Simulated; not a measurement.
**ZnO (P6_3mc):V_O, thermodynamic levels from a 72-atom cell**

Charge states of V_O in ZnO (P6_3mc), set against the band edges. Model: a cell of 72 host atoms with 1 O taken out.

Calculated with an electronic-structure code; place-levels on r2SCAN runs: charge-transition levels and formation energies with image-charge correction and potential alignment at the atomic sites; PAW set soft_1.

### 1. The starting structure

The cell holds 71 atoms: 36 Zn and 35 O. Its edges and angles: a = 9.850 Å, b = 9.850 Å, c = 10.581 Å, α = 90.0°, β = 90.0°, γ = 120.0°. It derives from ZnO (space group P6_3mc). Nearest the centre at fractional (0.556, 0.444, 0.440): Zn30 at 2.00 Å, Zn61 at 2.00 Å, Zn37 at 2.00 Å, Zn33 at 2.01 Å, O28 at 3.25 Å, O59 at 3.25 Å, O35 at 3.25 Å, O32 at 3.25 Å.

As a file:

```xyz
71
Lattice="9.8503 0.0000 0.0000 -4.9251 8.5306 0.0000 0.0000 0.0000 10.5808" Properties=species:S:1:pos:R:3 pbc="T T T"
Zn    1.6417    0.9478    2.6474
Zn    0.0000    1.8957    0.0022
O     1.6417    0.9478    4.6550
O     0.0000    1.8957    2.0098
Zn    1.6417    0.9478    7.9378
Zn    0.0000    1.8957    5.2926
O     1.6417    0.9478    9.9454
O     0.0000    1.8957    7.3002
Zn    0.0000    3.7914    2.6474
Zn   -1.6417    4.7392    0.0022
O     0.0000    3.7914    4.6550
O    -1.6417    4.7392    2.0098
Zn    0.0000    3.7914    7.9378
Zn   -1.6417    4.7392    5.2926
O     0.0000    3.7914    9.9454
O    -1.6417    4.7392    7.3002
Zn   -1.6417    6.6349    2.6474
Zn   -3.2834    7.5827    0.0022
O    -1.6417    6.6349    4.6550
O    -3.2834    7.5827    2.0098
Zn   -1.6417    6.6349    7.9378
Zn   -3.2834    7.5827    5.2926
O    -1.6417    6.6349    9.9454
O    -3.2834    7.5827    7.3002
Zn    4.9251    0.9478    2.6474
Zn    3.2834    1.8957    0.0022
O     4.9251    0.9478    4.6550
O     3.2834    1.8957    2.0098
Zn    4.9251    0.9478    7.9378
Zn    3.2834    1.8957    5.2926
O     4.9251    0.9478    9.9454
O     3.2834    1.8957    7.3002
Zn    3.2834    3.7914    2.6474
Zn    1.6417    4.7392    0.0022
O     1.6417    4.7392    2.0098
Zn    3.2834    3.7914    7.9378
Zn    1.6417    4.7392    5.2926
O     3.2834    3.7914    9.9454
O     1.6417    4.7392    7.3002
Zn    1.6417    6.6349    2.6474
Zn    0.0000    7.5827    0.0022
O     1.6417    6.6349    4.6550
O     0.0000    7.5827    2.0098
Zn    1.6417    6.6349    7.9378
Zn    0.0000    7.5827    5.2926
O     1.6417    6.6349    9.9454
O     0.0000    7.5827    7.3002
Zn    8.2085    0.9478    2.6474
Zn    6.5668    1.8957    0.0022
O     8.2085    0.9478    4.6550
O     6.5668    1.8957    2.0098
Zn    8.2085    0.9478    7.9378
Zn    6.5668    1.8957    5.2926
O     8.2085    0.9478    9.9454
O     6.5668    1.8957    7.3002
Zn    6.5668    3.7914    2.6474
Zn    4.9251    4.7392    0.0022
O     6.5668    3.7914    4.6550
O     4.9251    4.7392    2.0098
Zn    6.5668    3.7914    7.9378
Zn    4.9251    4.7392    5.2926
O     6.5668    3.7914    9.9454
O     4.9251    4.7392    7.3002
Zn    4.9251    6.6349    2.6474
Zn    3.2834    7.5827    0.0022
O     4.9251    6.6349    4.6550
O     3.2834    7.5827    2.0098
Zn    4.9251    6.6349    7.9378
Zn    3.2834    7.5827    5.2926
O     4.9251    6.6349    9.9454
O     3.2834    7.5827    7.3002
```

Known beforehand: the electronic dielectric constant, (5.30, 5.30, 5.34), and the static one, (10.07, 10.07, 10.93), from a response run on this crystal (DFPT, PBEsol) at that run's own cell.

The relaxed host is scaled by +1.5 % along all axes; the dielectric constants are those of the unstrained host.

The cell's shortest repeat is 9.9 Å.

### 2. The runs of each charge state

A transition level is the Fermi level at which two charge states cost the same, so each charge needs its own total energy, at its own relaxed structure.

Random displacements of about 0.05 Å break the site symmetry at the start, so that the relaxation can reach a distorted minimum if there is one. Forces are taken at one point at (¼, ¼, ¼). The cell holds 1 electron more than the neutral one, with a uniform background that keeps it neutral on the whole. The electron count is odd, so at least one spin is unpaired; this run locks the moment at 1 μB.

The sampling was tested on the host first: at the k-points planned (1x1x1 shifted 0.25 0.25 0.25) its energy lies -0.007 eV an atom from the dense-mesh value, under the bound of 0.02 eV set for this test; that bounds the host's error, not the defect's.

One state's input; the others differ in charge, spin, start and seed, and in occupations where the table says so.

Input file qm1_M1.relax/input.yaml:

```yaml
crystal:
  lattice:
    - [3.28341893, 0.0, 0.0]
    - [-1.64170946, 2.8435242, 0.0]
    - [0.0, 0.0, 5.29039163]
  atoms:
    - { symbol: Zn, position: [0.66666667, 0.33333333, 0.50041752] }
    - { symbol: Zn, position: [0.33333333, 0.66666667, 0.00041752] }
    - { symbol: O, position: [0.66666667, 0.33333333, 0.87989248] }
    - { symbol: O, position: [0.33333333, 0.66666667, 0.37989248] }
  supercell: [3, 3, 2]
  defects: [{ vacancy: 34 }]
total_charge: -1
basis:
  ecutwfc: 500
  xc_grid: 2
hamiltonian:
  xc: r2scan
  pseudopotentials: { kind: paw, paw: { folder: soft_1 } }
kpoints:
  mp_grid: { grid: [1, 1, 1], shift: [0.25, 0.25, 0.25] }
magnetization:
  spin_polarized: true
  initial_magnetization: 1
  spin_locking: { lock_magnetization: hard }
scf:
  occupations: { method: fixed }
  max_iter: 80
output:
  forces: true
  charged_corrections: { epsilon: [5.3, 5.3, 5.34], static_epsilon: [10.07, 10.07, 10.93] }
relax:
  f_tol: 0.02
  max_steps: 80
  random_displacement: { amplitude: 0.05, seed: 8434 }
checkpoint:
  write: "../qm1_M1.relax.run"
  compress: false
  write_wavefunctions: true
  write_every: 100000
```

Started as:

```bash
> dft run input.yaml --threads 4 --pin off --max-ram 15073MiB --backend cpu --events-out ev --progress --plain --runs-dir out
```

The relaxed structure is kept and the sampling changed to a 2×2×2 shifted mesh.

The run of this state that the levels use, under r2SCAN:

Input file qm1_M1.point/input.yaml:

```yaml
crystal:
  checkpoint: "../qm1_M1.relax.run"
  host: checkpoint
total_charge: -1
basis:
  ecutwfc: 500
  xc_grid: 2
hamiltonian:
  xc: r2scan
  pseudopotentials: { kind: paw, paw: { folder: soft_1 } }
kpoints:
  mp_grid: { grid: [2, 2, 2], shift: [0.5, 0.5, 0.5] }
magnetization:
  spin_polarized: true
  initial_magnetization: 1
  spin_locking: { lock_magnetization: hard }
scf:
  occupations: { method: fermi_dirac, width: 0.01 }
  max_iter: 80
output:
  forces: true
  eigenvalues: true
  charged_corrections:
    epsilon: [5.3, 5.3, 5.34]
    static_epsilon: [10.07, 10.07, 10.93]
    defect_position: [0.555556, 0.444444, 0.439946]
  eigenstates: { localisation: true }
  populations: true
  efg: {}
  band_densities: [{ bands: [v1, v1] }, { bands: [c1, c1] }]
  write_density: true
  write_potential: true
  volumetric_format: npy
checkpoint:
  read: "../qm1_M1.relax.run"
  write: "../qm1_M1.point.run"
  compress: false
  write_wavefunctions: false
  write_every: 100000
```

Relaxations under r2SCAN at one point at (¼, ¼, ¼); times on 4 threads of Arm Neoverse V2, shared host:

```
charge  moment (μB)  occupations    outcome  steps  largest displacement against the far atoms (Å)     time
    −1            1        fixed  converged      6                                            0.22  6.8 min
     0            0        fixed  converged      6                                            0.19  2.9 min
    +1            1        fixed  converged      5                                            0.25  6.1 min
    +2            0        fixed  converged      7                                            0.56  3.5 min
```

Single points under r2SCAN at a 2×2×2 shifted mesh; times on 4 threads of Arm Neoverse V2, shared host:

```
charge  moment (μB)  occupations    outcome     time
    −1            1  fermi-dirac  converged  7.5 min
     0            0  fermi-dirac  converged    3 min
    +1            1  fermi-dirac  converged  8.1 min
    +2            0  fermi-dirac  converged  3.2 min
```

Distances (Å) from the ideal centre to the nearest atoms after relaxation with r2SCAN:

```
charge  moment (μB)       1.       2.       3.       4.      5.      6.
    −1            1  Zn 1.79  Zn 1.83  Zn 1.83  Zn 1.85  O 3.19  O 3.20
     0            0  Zn 1.81  Zn 1.85  Zn 1.86  Zn 1.86  O 3.20  O 3.20
    +1            1  Zn 2.16  Zn 2.17  Zn 2.17  Zn 2.27  O 3.26  O 3.26
    +2            0  Zn 2.47  Zn 2.47  Zn 2.47  Zn 2.57  O 3.27  O 3.28
```

### 3. Levels against the band edges, r2SCAN

A charged cell interacts with its images and the background, and its potential has another zero than the host's. place-levels removes the first by a point-charge model, screened by the static dielectric constant since the ions have relaxed around the charge, and the second by comparing potentials at atoms far from the defect.

The host is a run of the defect-free crystal in the same cutoffs, grids and k-points, so that basis and sampling errors cancel in part in the differences. The host is run in a cell of 4 atoms on a matching mesh. Its band edges are searched through the zone by a band path, so the gap is smaller than, or equal to, that on the mesh. Chemical potentials are energies per atom of O (O2 molecule), run with the same functional and cutoff.

Input file levels.point.yaml:

```yaml
host:
  run: host.point.run
states: [qm1_M1.point.run, q0.point.run, qp1_M1.point.run, qp2.point.run]
geometry_from:
  qm1_M1.point.run: qm1_M1.relax.run
  q0.point.run: q0.relax.run
  qp1_M1.point.run: qp1_M1.relax.run
  qp2.point.run: qp2.relax.run
  host.point.run: host.relax.run
chemical_potentials:
  O:
    energy: -565.989614
    dataset: <sha256 of the dataset>
epsilon: [5.3, 5.3, 5.34]
static_epsilon: [10.07, 10.07, 10.93]
vertical:
  - { from: qm1_M1.point.run, to: qm1_M1.point_neutral.run }
  - { from: qp1_M1.point.run, to: qp1_M1.point_neutral.run }
  - { from: qp2.point.run, to: qp2.point_neutral.run }
```

Started as:

```bash
> dft place-levels levels.point.yaml -- --threads 4 --pin off --max-ram 15073MiB
```

Numbers of over 12 decimals in the logs are rounded to 6 here.

Log:

```text
[... repeated set-up lines and file paths are left out, and long positions are rounded to six places ...]
(+2/+1) 1.316 eV above the valence edge, in the conduction band; not on the lower envelope
(+1/0) 0.929 eV above the valence edge, 0.239 eV under the conduction edge; not on the lower envelope
(0/-1) 1.203 eV above the valence edge (+2.453 eV without the band-filling correction), in the conduction band
(+2/0) 1.122 eV above the valence edge, 0.046 eV under the conduction edge: charges between them are lowest nowhere
formation energy of charge +2: +2.175 eV with the Fermi level at the valence edge
formation energy of charge +1: +3.491 eV with the Fermi level at the valence edge
formation energy of charge 0: +4.420 eV with the Fermi level at the valence edge
formation energy of charge -1: +5.623 eV with the Fermi level at the valence edge
vertical -1 to 0: no energy, since no alignment is typed
  the change from vertical[0].from (qm1_M1.point.run) to vertical[0].to (qm1_M1.point_neutral.run): by its potential at epsilon [5.3, 5.3, 5.34] it stands at 0.047 0.950 0.351, with an rms radius of about 6.6 Å (3.6 3.6 4.3 Å across the planes of the cell's [...]
vertical +1 to 0: no energy, since no alignment is typed
  the change from vertical[1].from (qp1_M1.point.run) to vertical[1].to (qp1_M1.point_neutral.run): by its potential at epsilon [5.3, 5.3, 5.34] it stands at 0.544 0.455 0.453, with an rms radius of about 3.1 Å (1.7 1.7 1.9 Å across the planes of the cell's [...]
vertical +2 to 0: no energy, since no alignment is typed
  the change from vertical[2].from (qp2.point.run) to vertical[2].to (qp2.point_neutral.run): by its potential at epsilon [5.3, 5.3, 5.34] it stands at 0.536 0.465 0.482, with an rms radius of about 4.6 Å (2.5 2.5 2.8 Å across the planes of the cell's [...]
  edges by r2scan, gap 1.168 eV; the host is sampled to repeats of 19.70 Å
  the defect's cells are sampled to repeats of 19.70 Å, like sampling
  charge +2: -139661.1698 eV with its correction of +0.504 eV, at epsilon [10.07, 10.07, 10.93], aligned at sites: -0.1606 eV, mean over 33 atomic sites at or beyond 4.93 Å from the defect at [0.5556, 0.4444, 0.4399], with -0.008195 for the charge's moments [...]
  charge +1: -139653.5949 eV with its correction of +0.108 eV, at epsilon [10.07, 10.07, 10.93], aligned at sites: -0.0982 eV, mean over 33 atomic sites at or beyond 4.93 Å from the defect at [0.5556, 0.4444, 0.4399], with +0.000000 for the charge's moments [...]
  charge 0: +0.000 eV for its dipole among its images, +0.000 omitted
  charge -1: -139637.6956 eV with its correction of +0.192 eV, at epsilon [10.07, 10.07, 10.93], aligned at sites: +0.0140 eV, mean over 33 atomic sites at or beyond 4.93 Å from the defect at [0.5556, 0.4444, 0.4399], with -0.001975 for the charge's moments [...]
  of states[3] (qp2.point.run): it parts from the run at its places by a charge that spreads by about 2.5 Å along one vector (1.5 Å or more is wide), by its potential at epsilon [5.3, 5.3, 5.34], taken for that of held ions (one typed too small widens it), [...]
  of states[2] (qp1_M1.point.run): it parts from the run at its places by a charge that spreads by about 1.7 Å along one vector (1.5 Å or more is wide), by its potential at epsilon [5.3, 5.3, 5.34], taken for that of held ions (one typed too small widens it), [...]
  of states[0] (qm1_M1.point.run): it parts from the run at its places by a charge that spreads by about 3.6 Å along one vector (1.5 Å or more is wide), by its potential at epsilon [5.3, 5.3, 5.34], taken for that of held ions (one typed too small widens it), [...]
  of vertical[0].from (qm1_M1.point.run): its displacements don't fall off away from the defect: farther atoms stand 0.012 Å off the host's places. [...]
  of vertical[0].to (qm1_M1.point_neutral.run): its displacements don't fall off away from the defect: farther atoms stand 0.012 Å off the host's places. [...]
  of vertical[1].from (qp1_M1.point.run): stability_check_not_made; [...]
  of vertical[2].from (qp2.point.run): its displacements don't fall off away from the defect: farther atoms stand 0.017 Å off the host's places. [...]
  of vertical[2].to (qp2.point_neutral.run): its displacements don't fall off away from the defect: farther atoms stand 0.017 Å off the host's places. [...]
```

Wall time 0.42 s (4 threads of Arm Neoverse V2, shared host).

(Part 1 of 2 ends here.)

[Logs are printed without paths, hosts, clocks, repeated set-up lines and the standing remarks that a program may print on its own settings, such as how far it seeks lower states.]

[Hosts, paths, dates, database ids (printed as entryN), source tags and the programs' standing remarks are cut or masked in the printed files.]

[Where a table of states has a column of steps, it counts the stored structures, which are thinned; the runs took as many ionic steps or more.]

[A defect's name tells the site on which it was built; relaxed atoms can leave that site.]

[For some hosts the program warned that the k-mesh of the response run may be too coarse for force constants and the static dielectric constant; such warnings are not shown here.]
